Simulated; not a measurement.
**MoSSe/MoSSe (multilayer of trigonal-prismatic sheets): the gap up the ladder of methods**

Wanted: a ladder of band gaps for MoSSe/MoSSe (multilayer of trigonal-prismatic sheets), from density functionals to G0W0.

Calculated with an electronic-structure code; density functionals, hybrids and G0W0, plane waves, PAW.

**1. The starting structure**

The cell holds 6 atoms: 2 Mo, 2 S and 2 Se. Cell: a = 3.214 Å, b = 3.214 Å, c = 42.100 Å, α = 90.0°, β = 90.0°, γ = 120.0°. Regions: layer 1 (MoSSe), 3 atoms (1 Mo, 1 S and 1 Se); layer 2 (MoSSe), 3 atoms (1 Mo, 1 S and 1 Se). Vacuum lies along c.

The structure was relaxed with PBE-D3(BJ). The runs that relaxed it are not among those shown. The Coulomb interaction is cut off across the vacuum.

The logs state that the PAW files were generated under PBE.

**2. PBE on the 9×9×1 mesh**

Levels along a band path and on the mesh show where this functional puts the band edges.

This step: DFT, PBE, plane waves, PAW; PAW set soft_1.

The input, input.yaml:

```yaml
crystal:
  lattice:
    - [3.2141755391, 0.0, 0.0]
    - [-1.6070877696, 2.7835576691, 0.0]
    - [0.0, 0.0, 42.1]
  atoms:
    - { symbol: Mo, position: [0.3333333333, 0.6666666667, 0.4283085955] }
    - { symbol: S, position: [0.6666666667, 0.3333333333, 0.4647257967] }
    - { symbol: Se, position: [0.6666666667, 0.3333333333, 0.387709423] }
    - { symbol: Mo, position: [0.6666666667, 0.3333333333, 0.5758480791] }
    - { symbol: S, position: [0.3333333333, 0.6666666667, 0.612290577] }
    - { symbol: Se, position: [0.3333333333, 0.6666666667, 0.5352626434] }
  periodic: [true, true, false]
kpoints:
  mp_grid: { grid: [9, 9, 1] }
  band_path:
    path:
      - [0, 0, 0]
      - [0.5, 0, 0]
      - [0.3333333333333, 0.3333333333333, 0]
      - [0, 0, 0]
    npoints: 10
hamiltonian:
  xc: pbe
  pseudopotentials: { kind: paw, paw: { folder: soft_1 } }
scf:
  occupations: { method: fermi_dirac, width: 0.02 }
  n_extra_bands: 6
output:
  eigenvalues: true
  write_density: true
  write_potential: true
  elf: true
  volumetric_format: npy
```

Launch:

```sh
> dft run input.yaml --threads 2 --pin off --max-ram 73728MiB --backend cuda --events-out ev --progress --plain --runs-dir out --devices 1 --max-vram 13GiB
```

Numbers of over 12 decimals in the logs are rounded to 6 here.

Output:

```text
scf.n_extra_bands = 6 over 36 filled bands (N_el = 72.0): the run solves 42 bands
GPUs: using 1 of 1 available (devices: 1).
Engine: dft, x86_64-unknown-linux-gnu
Pseudopotentials: kind: paw
Pseudopotential: Mo, paw, valence charge 14, recommended cutoff 420 eV (normal), soft_1/Mo.paw
Pseudopotential: S, paw, valence charge 6, recommended cutoff 420 eV (normal), soft_1/S.paw
Pseudopotential: Se, paw, valence charge 16, recommended cutoff 420 eV (normal), soft_1/Se.paw
Functional definition: PBE
  parameter kappa = 0.804
  parameter beta = 0.066725
  exchange = pbe_x(kappa = kappa, mu = beta*pi^2/3)
  correlation = pbe_c(beta = beta)
device memory: the entry about to start is reckoned to put 4.3 GiB on a device that reports 33.2 GiB free (of which the cap on the GPU budget leaves the run 13.0 GiB)
GPU FFT provider: cuFFT
GPU libraries: cuBLAS 13.8.2, cuFFT 12.4.0, cuSOLVER 12.3.4
Crystal: 6 atoms, lattice volume = 376.662 Å³
Basis set: ecut = 420 eV, 7473 PW (Γ)
Bands: 42, of which v1, the nominal top of the filled ones, is band 36 counted from 1 (35 counted from 0)
Symmetry: 6 space group operations
Space group: P3m1 (ITA 156), of the structure as read, at distance tolerance 7.2e-5 Å
k-points: 12 of 81 (time reversal used)
Non-local potential: Mo, projectors of the file, l = 0: 3, l = 1: 2, l = 2: 2, l = 3: 1
Non-local potential: S, projectors of the file, l = 0: 2, l = 1: 2, l = 2: 1
Non-local potential: Se, projectors of the file, l = 0: 2, l = 1: 2, l = 2: 3, l = 3: 1
PAW form: soft (Blöchl's): semilocal exchange-correlation on the pseudo side does not see the compensation charge
PAW one-centre angular grid: Mo, 590 points (default); XC on 64 Gauss nodes
PAW one-centre angular grid: S, 110 points (default); XC on 64 Gauss nodes
PAW one-centre angular grid: Se, 590 points (default); XC on 64 Gauss nodes
Initial density: superposition of atomic densities (neutral atoms: chi_scale 0, normalization atom)
Initial wavefunctions: pseudopotential atomic-orbital guess
GPU buffer pool allocated for 165888 grid points (all kernels)
GPU transforms: local potential and band sums: pruned to the plane-wave sphere, on 24×24×288
Functional: x = pbe(κ = 0.804, μ = 0.219515), c = pbe(β = 0.066725)
SCF iter   1: F=—  HF=-22661.419807 eV  |F-HF|=—  |Δ(HF+E_count)|=         —  Δρ=4.30e-2  dr2=1.09e1  ethr=3.10e-3  ⟨swp⟩=15.8  Hψ=3330  notcnv=0
preconditioner: auto → Resta (q_TF=auto, 2.071 Å⁻¹)  ε∞=2.9  [insulator: Δε(μ)=1.226 eV  Ē_g=8.349 eV  σ=0.020 eV  W_gap=1.00  n_scr=26 (ndim 8)  ℏωp=11.5 eV  f_vac=0.687  D(μ)=0.00/eV (n_scr^D=0)  ε∞_Penn≈2.9  vacuum switching on, ρ_ref=5.1e-3 e/Å³]
SCF iter   2: F=—  HF=-22660.087882 eV  |F-HF|=—  |Δ(HF+E_count)|=    1.33e0  Δρ=2.63e-2  dr2=8.81e0  ethr=3.10e-3  ⟨swp⟩=4.9  Hψ=1421  notcnv=0  defer=18
preconditioner: auto → LDOS  [insulator: Δε(μ)=0.080 eV  Ē_g=7.271 eV  σ=0.020 eV  W_gap=0.67  n_scr=26 (ndim 8)  ℏωp=11.5 eV  f_vac=0.688  D(μ)=1.08/eV (n_scr^D=8)  ε∞_Penn≈3.5  β→1.0]
SCF iter   3: F=—  HF=-22659.371197 eV  |F-HF|=—  |Δ(HF+E_count)|=   7.17e-1  Δρ=1.30e-2  dr2=2.93e0  ethr=3.10e-3  ⟨swp⟩=4.8  Hψ=1152  notcnv=0  defer=15
SCF iter   4: F=—  HF=-22659.106075 eV  |F-HF|=—  |Δ(HF+E_count)|=   2.65e-1  Δρ=6.45e-3  dr2=1.14e0  ethr=3.10e-3  ⟨swp⟩=4.1  Hψ=979  notcnv=0  defer=14
SCF iter   5: F=—  HF=-22658.998951 eV  |F-HF|=—  |Δ(HF+E_count)|=   1.07e-1  Δρ=2.97e-3  dr2=1.17e-1  ethr=1.58e-3  ⟨swp⟩=4.1  Hψ=944  notcnv=0  defer=15
SCF iter   6: F=—  HF=-22658.999672 eV  |F-HF|=—  |Δ(HF+E_count)|=   7.22e-4  Δρ=1.84e-3  dr2=8.78e-2  ethr=1.63e-4  ⟨swp⟩=4.2  Hψ=926  notcnv=0  defer=16
SCF iter   7: F=—  HF=-22658.992207 eV  |F-HF|=—  |Δ(HF+E_count)|=   7.47e-3  Δρ=5.18e-4  dr2=5.79e-3  ethr=1.22e-4  ⟨swp⟩=2.8  Hψ=673  notcnv=0  defer=16
SCF iter   8: F=—  HF=-22658.992366 eV  |F-HF|=—  |Δ(HF+E_count)|=   1.59e-4  Δρ=2.50e-4  dr2=2.72e-4  ethr=8.04e-6  ⟨swp⟩=3.4  Hψ=1005  notcnv=0  defer=16
SCF iter   9: F=—  HF=-22658.992289 eV  |F-HF|=—  |Δ(HF+E_count)|=   7.70e-5  Δρ=1.67e-4  dr2=3.65e-4  ethr=3.78e-7  ⟨swp⟩=3.2  Hψ=1096  notcnv=0  defer=16
SCF iter  10: F=—  HF=-22658.992318 eV  |F-HF|=—  |Δ(HF+E_count)|=   2.95e-5  Δρ=7.70e-5  dr2=9.12e-5  ethr=3.78e-7  ⟨swp⟩=2.8  Hψ=800  notcnv=0  defer=15
SCF iter  11: F=—  HF=-22658.992567 eV  |F-HF|=—  |Δ(HF+E_count)|=   2.49e-4  Δρ=1.86e-5  dr2=1.97e-6  ethr=1.27e-7  ⟨swp⟩=2.9  Hψ=792  notcnv=0  defer=15
SCF iter  12: F=—  HF=-22658.992567 eV  |F-HF|=—  |Δ(HF+E_count)|=   2.85e-7  Δρ=6.13e-6  dr2=1.38e-7  ethr=2.74e-9  ⟨swp⟩=3.8  Hψ=1071  notcnv=0  defer=15
SCF iter  13: F=—  HF=-22658.992567 eV  |F-HF|=—  |Δ(HF+E_count)|=   7.06e-8  Δρ=2.72e-6  dr2=1.71e-7  ethr=1.39e-10  ⟨swp⟩=16.9  Hψ=2058  notcnv=0
SCF iter  14: F=—  HF=-22658.992567 eV  |F-HF|=—  |Δ(HF+E_count)|=  7.97e-10  Δρ=2.18e-6  dr2=1.42e-7  ethr=1.92e-10  ⟨swp⟩=2.7  Hψ=648  notcnv=0
SCF iter  15: F=-22658.992567 eV  HF=-22658.992567 eV  |F-HF|=1.70e-8  |Δ(HF+E_count)|=   1.10e-8  Δρ=1.11e-6  dr2=1.85e-8  ethr=1.39e-10  ⟨swp⟩=2.4  Hψ=1372  notcnv=0
SCF 1 converged in 15 iterations: F = -22658.992567 eV  dr2 = 1.85e-8
[...]
device memory: the entry about to start is reckoned to put 2.8 GiB on a device that reports 33.0 GiB free (of which the cap on the GPU budget leaves the run 13.0 GiB)
NSCF: frozen V_eff on 31 k-points
WARN: The output density's exchange-correlation potential varies sharply where the density is thin. Do not read a vacuum level from v_tot or v_xc, or from such a field of the output density. On a cell that repeats whose density bears no net charge and no dipole along the vacuum's axis use v_es (v_loc + v_h of the components); under efield.dipole_correction with no amplitude use v_es + v_field, which holds any externa [...]
SCF converged after 15 iterations
Free energy (F): -22658.992567 eV
Harris-Foulkes:  -22658.992567 eV  (|F-HF|=1.70e-8)
Internal energy: -22658.992567 eV  (E = F + TS)
E sigma→0 (E₀):  -22658.992567 eV
Fermi energy:    -4.709745 eV
--- Per-component energies (eV) ---
  E_band       = -2194.197052
  E_kinetic    = 1279.732189
  E_local      = -357214.354225  (includes V_loc(G=0)·N_el)
  E_nonlocal   = -343.194186
  E_hartree    = 177792.731764
  E_xc         = -702.109509
  E_vxc        = -787.895089  (∫ρ·V_xc dr)
  E_paw        = -11900.362947  (= ΣΔE_a)
  E_vpaw       = -713.942251  (= ΣTr[D̂ρ^β])
  E_aug_tail   = -0.000641  (compensation charges beyond the density's cutoff)
  E_ewald      = 168428.564988
  E_smearing   = -0.000000  (= −TS)
  E_closure    = 0.000000  (closes the sum)
  Σ components = -22658.992567   (vs F -22658.992567, Δ=0.00e0)
--- Band table (eV; the first three rows and the last of 12) ---
  k-point 0: bands = [... 32 lower, -6.4422, -6.4422, -5.7636, -5.1389, -3.0794, -3.0794, -2.7202, -2.7202, ... 2 higher]
  k-point 1: bands = [... 32 lower, -6.6693, -6.4800, -5.7595, -5.3573, -3.3961, -3.1961, -3.0531, -2.7163, ... 2 higher]
  k-point 2: bands = [... 32 lower, -6.7752, -6.7067, -6.3549, -5.8543, -3.9840, -3.4712, -3.3851, -2.8816, ... 2 higher]
  k-point 11: bands = [... 32 lower, -7.9258, -7.4354, -5.9520, -5.3112, -4.2611, -3.6187, -3.2705, -2.5695, ... 2 higher]
```

The job ended after 11 s (1 × NVIDIA H100 80GB HBM3 (shared by 6 runs) with 2 threads of AMD EPYC 7R13 (Zen 3), shared host; peak memory 1 GiB).

This step gave:

| Item | Value |
| --- | --- |
| filled bands | 36 |
| gap | 0.8709 eV |
| valence top at | Γ |
| conduction bottom at | k = (0.167, 0.167, 0.000) |
| least direct gap | 1.050 eV |
| cell height | 42.1 Å |
| thickness between outer atoms | 9.455 Å |
| ionisation potential (top face) | 5.840 eV |
| electron affinity (top face) | 4.969 eV |

Over mesh and path the gap is 0.871 eV, from k = Γ to k = (0.167, 0.167, 0.000). The least direct gap found is 1.050 eV, at k = (0.333, 0.333, 0.000). On the 9×9×1 mesh alone the same run gives 0.878 eV, so that mesh misses an edge of PBE: 0.878 − 0.871 = +0.007 eV. The program's warnings for this run: xc potential rough in thin density.

**3. PBE+SOC on the 9×9×1 mesh**

This run has two-component orbitals with spin-orbit coupling.

This step: DFT, PBE with spin-orbit coupling, plane waves, PAW; PAW set soft_1.

Changes to input.yaml since step 2:

```diff
@@ -17,18 +17,17 @@
     path:
-      - [0, 0, 0]
-      - [0.5, 0, 0]
-      - [0.3333333333333, 0.3333333333333, 0]
-      - [0, 0, 0]
-    npoints: 10
+      - [0.0, 0.0, 0.0]
+      - [0.5, 0.0, 0.0]
+      - [0.3333333333, 0.3333333333, 0.0]
+      - [0.1666666667, 0.1666666667, 0.0]
+    npoints: 1
 hamiltonian:
   xc: pbe
-  pseudopotentials: { kind: paw, paw: { folder: soft_1 } }
+  pseudopotentials: { kind: paw_fr, paw: { folder: soft_1 } }
 scf:
   occupations: { method: fermi_dirac, width: 0.02 }
-  n_extra_bands: 6
+  n_extra_bands: 12
+magnetization:
+  noncollinear: true
+  spin_orbit: true
 output:
   eigenvalues: true
-  write_density: true
-  write_potential: true
-  elf: true
-  volumetric_format: npy
```

Output:

```text
[...]
GPUs: using 1 of 1 available (devices: 1).
[...]
non-collinear run that drives no moment, with spin-orbit: no starting moment large enough to seed its density (crystal.atoms[].spin), no starting occupations that ask for one, no magnetisation constraint and no magnetic field, so the semilocal B_xc is pinned to zero
[...]
GPU FFT provider: cuFFT
GPU libraries: cuBLAS 13.8.2, cuFFT 12.4.0, cuSOLVER 12.3.4
Crystal: 6 atoms, lattice volume = 376.662 Å³
Basis set: ecut = 420 eV, 7473 PW (Γ)
Bands: 84, of which v1, the nominal top of the filled ones, is band 72 counted from 1 (71 counted from 0)
Symmetry: 6 space group operations + 6 with time reversal
[...]
k-points: 12 of 81 (time reversal used)
Projection manifold: j_resolved (fully-relativistic pseudo-atomic orbitals)
[...]
GPU buffer pool allocated for 165888 grid points (all kernels)
[...]
site 1: m = (+0.0000, +0.0000, +0.0000) μB, |m| = 0.0000 μB  (R = 0.99 Å)
  site 2: m = (+0.0000, +0.0000, +0.0000) μB, |m| = 0.0000 μB  (R = 1.04 Å)
  site 3: m = (+0.0000, +0.0000, +0.0000) μB, |m| = 0.0000 μB  (R = 0.99 Å)
  site 4: m = (+0.0000, +0.0000, +0.0000) μB, |m| = 0.0000 μB  (R = 0.99 Å)
  site 5: m = (+0.0000, +0.0000, +0.0000) μB, |m| = 0.0000 μB  (R = 1.04 Å)
Free energy (F): -22661.668615 eV
[...]
Internal energy: -22661.668615 eV  (E = F + TS)
E sigma→0 (E₀):  -22661.668615 eV
Fermi energy:    -4.705611 eV
[...]
--- Band table (eV; the first three rows and the last of 12) ---
  k-point 0: bands = [... 68 lower, -5.7600, -5.7600, -5.1290, -5.1290, -3.1290, -3.1290, -3.0435, -3.0435, ... 8 higher]
  k-point 1: bands = [... 68 lower, -5.7587, -5.7577, -5.3496, -5.3467, -3.4175, -3.4047, -3.2024, -3.1884, ... 8 higher]
  k-point 2: bands = [... 68 lower, -6.3505, -6.3388, -5.8576, -5.8406, -3.9973, -3.9664, -3.4796, -3.4724, ... 8 higher]
  k-point 11: bands = [... 68 lower, -6.0313, -5.8669, -5.3882, -5.2256, -4.2684, -4.2553, -3.6246, -3.6136, ... 8 higher]
[key lines of the parts left out:]
SCF converged after 12 iterations
Magnetization: |M| = 0.0000 μB,  M = (+0.0000, +0.0000, +0.0000) μB
```

Run time: 11 s. Hardware: 1 × NVIDIA H100 80GB HBM3 (shared by 6 runs) with 2 threads; peak memory 1.1 GiB.

Numbers from this step:

```
gap                             : 0.8548 eV
valence top at                  : Γ
conduction bottom at            : k = (0.167, 0.167, 0.000)
least direct gap                : 0.9572 eV
cell height                     : 42.1 Å
thickness between outer atoms   : 9.455 Å
ionisation potential (top face) : 5.832 eV
electron affinity (top face)    : 4.977 eV
```

Over mesh and listed points the gap is 0.855 eV, from k = Γ to k = (0.167, 0.167, 0.000). The least direct gap found is 0.957 eV, at k = (0.333, 0.333, 0.000). On the 9×9×1 mesh alone the same run gives 0.861 eV, so that mesh misses an edge of PBE+SOC: 0.861 − 0.855 = +0.006 eV. PBE+SOC against PBE: 0.855 − 0.871 = −0.016 eV, with the same mesh, set of files (read in its fully relativistic form for the spin-orbit run) and cutoff, and both edges at the same k points. The spin-orbit run sees mesh and listed points alone, so its gap is an upper bound: the coupling can move an edge off these points, the more so as this crystal has no centre of inversion, and the change over the zone, its sign included where it is small, is not known.

**4. HSE06 on the 9×9×1 mesh**

HSE06 mixes in a quarter of exact exchange at short range.

This step: DFT, HSE06, plane waves, PAW; PAW set soft_1.

Changes to input.yaml since step 3:

```diff
@@ -23,10 +23,7 @@
 hamiltonian:
-  xc: pbe
-  pseudopotentials: { kind: paw_fr, paw: { folder: soft_1 } }
+  xc: hse06
+  pseudopotentials: { kind: paw, paw: { folder: soft_1 } }
 scf:
-  occupations: { method: fermi_dirac, width: 0.02 }
-  n_extra_bands: 12
-magnetization:
-  noncollinear: true
-  spin_orbit: true
+  occupations: { method: fixed }
+  n_extra_bands: 6
 output:
```

Output:

```text
[...]
GPUs: using 1 of 1 available (devices: 1).
[...]
davidson cushion auto → on  (no smearing: the cushion is to keep the highest requested band from converging to the state above it; pin scf.eigensolver.cushion to override)
[...]
GPU FFT provider: cuFFT
GPU libraries: cuBLAS 13.8.2, cuFFT 12.4.0, cuSOLVER 12.3.4
Crystal: 6 atoms, lattice volume = 376.662 Å³
Basis set: ecut = 420 eV, 7473 PW (Γ)
[...]
k-point 0: bands = [... 32 lower, -6.9795, -6.9795, -6.2757, -5.5599, -2.8255, -2.8255, -2.4766, -2.4766, ... 2 higher]
  k-point 1: bands = [... 32 lower, -7.2398, -7.0489, -6.2929, -5.8043, -3.1921, -2.9552, -2.8274, -2.4417, ... 2 higher]
  k-point 2: bands = [... 32 lower, -7.4055, -7.3270, -6.9403, -6.3748, -3.8448, -3.3071, -3.1570, -2.6184, ... 2 higher]
  k-point 11: bands = [... 32 lower, -8.7257, -8.1953, -6.4046, -5.6874, -4.2471, -3.5275, -3.0208, -2.2706, ... 2 higher]
  the weakly bound empty levels are not read free of the cell's end (exact_exchange)
[key lines of the parts left out:]
Free energy (F): -22666.957381 eV
Fermi energy:    -5.559915 eV
```

The job ended after 61 s (1 × NVIDIA H100 80GB HBM3 (shared by 6 runs) with 2 threads; peak memory 2.2 GiB).

This step gave:

```yaml
gap: 1.313 eV
valence_top_at: Γ
conduction_bottom_at: K
least_direct_gap: 1.440 eV
ionisation_potential_top_face: 6.314 eV
electron_affinity_top_face: 5.001 eV
exact_exchange_fraction: 0.25
```

Over mesh and listed points the gap is 1.313 eV, from k = Γ to k = (0.333, 0.333, 0.000). The least direct gap found is 1.440 eV, at k = (0.333, 0.333, 0.000). HSE06 against PBE: 1.313 − 0.871 = +0.442 eV. Mesh, set of files and cutoff are the same, but the conduction bottom lies at another k point, so this need not be the shift of one pair of states. The program's warnings for this run: metallic iterate.

(Part 1 of 2 ends here.)

[Paths, hosts, dates, memory and timing lines, banners, echoed tables and standing remarks are left out of the program output.]

[Logs are printed without paths, hosts, clocks, repeated set-up lines and the standing remarks that a program may print on its own settings, such as how far it seeks lower states.]

[Runs of the session that timed out or met a known fault of the program may be left out.]

[Cells called generated may have been cut or substituted from an entry of the Crystallography Open Database or the Materials Project.]

[Hosts, paths, dates, database ids (printed as entryN), source tags and the programs' standing remarks are cut or masked in the printed files.]
